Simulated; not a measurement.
Entries from a set of simulations; values are calculated unless marked as measured.

### Stretching the Zn chain started as a zigzag

The cell holds 2 atoms: 2 Zn. Cell: a = 9.000 Å, b = 7.500 Å, c = 5.936 Å, α = 90.0°, β = 90.0°, γ = 90.0°. Vacuum lies along a and b. The structure's axis is c.

| Property | Result |
| --- | --- |
| method | DFT PBE, plane waves, PAW; relaxation at a fixed period (and 2 further levels or steps) |
| program | unnamed code |
| settings of one run | stretch 1.3, cutoff 420 eV, 1×1×14 k-mesh, Fermi-Dirac occupations, smearing width 0.05 eV, collinear spin, starting moments 0.5 0.5 μB |
| cost | 20 runs, 14 min in all on 4 threads of Arm Neoverse V2, shared host (the runs of this entry) |
| notes | Values taken over the cell’s volume include its vacuum. The program’s warnings: seeded moment not kept. |
| relaxed cell length | 4.566 Å |
| conductance at period × 0.88 | 2.0e-17 G₀ |
| conductance at period × 1.0 | 5.6e-15 G₀ |
| conductance at period × 1.13 | 0.668 G₀ |
| conductance at period × 1.3 | 7.4e-9 G₀ |
| absolute moment at period × 0.88 | 0 μB |
| absolute moment at period × 1.0 | 0 μB |
| absolute moment at period × 1.3 | 0 μB |

No moment survives at any length. At 1.13 times the period the energy lies 49 meV a cell under that at the relaxed period, so the relaxed period is not the lowest point of this series.

[Hosts, paths, dates, database ids (printed as entryN), source tags and the programs' standing remarks are cut or masked in the printed files.]
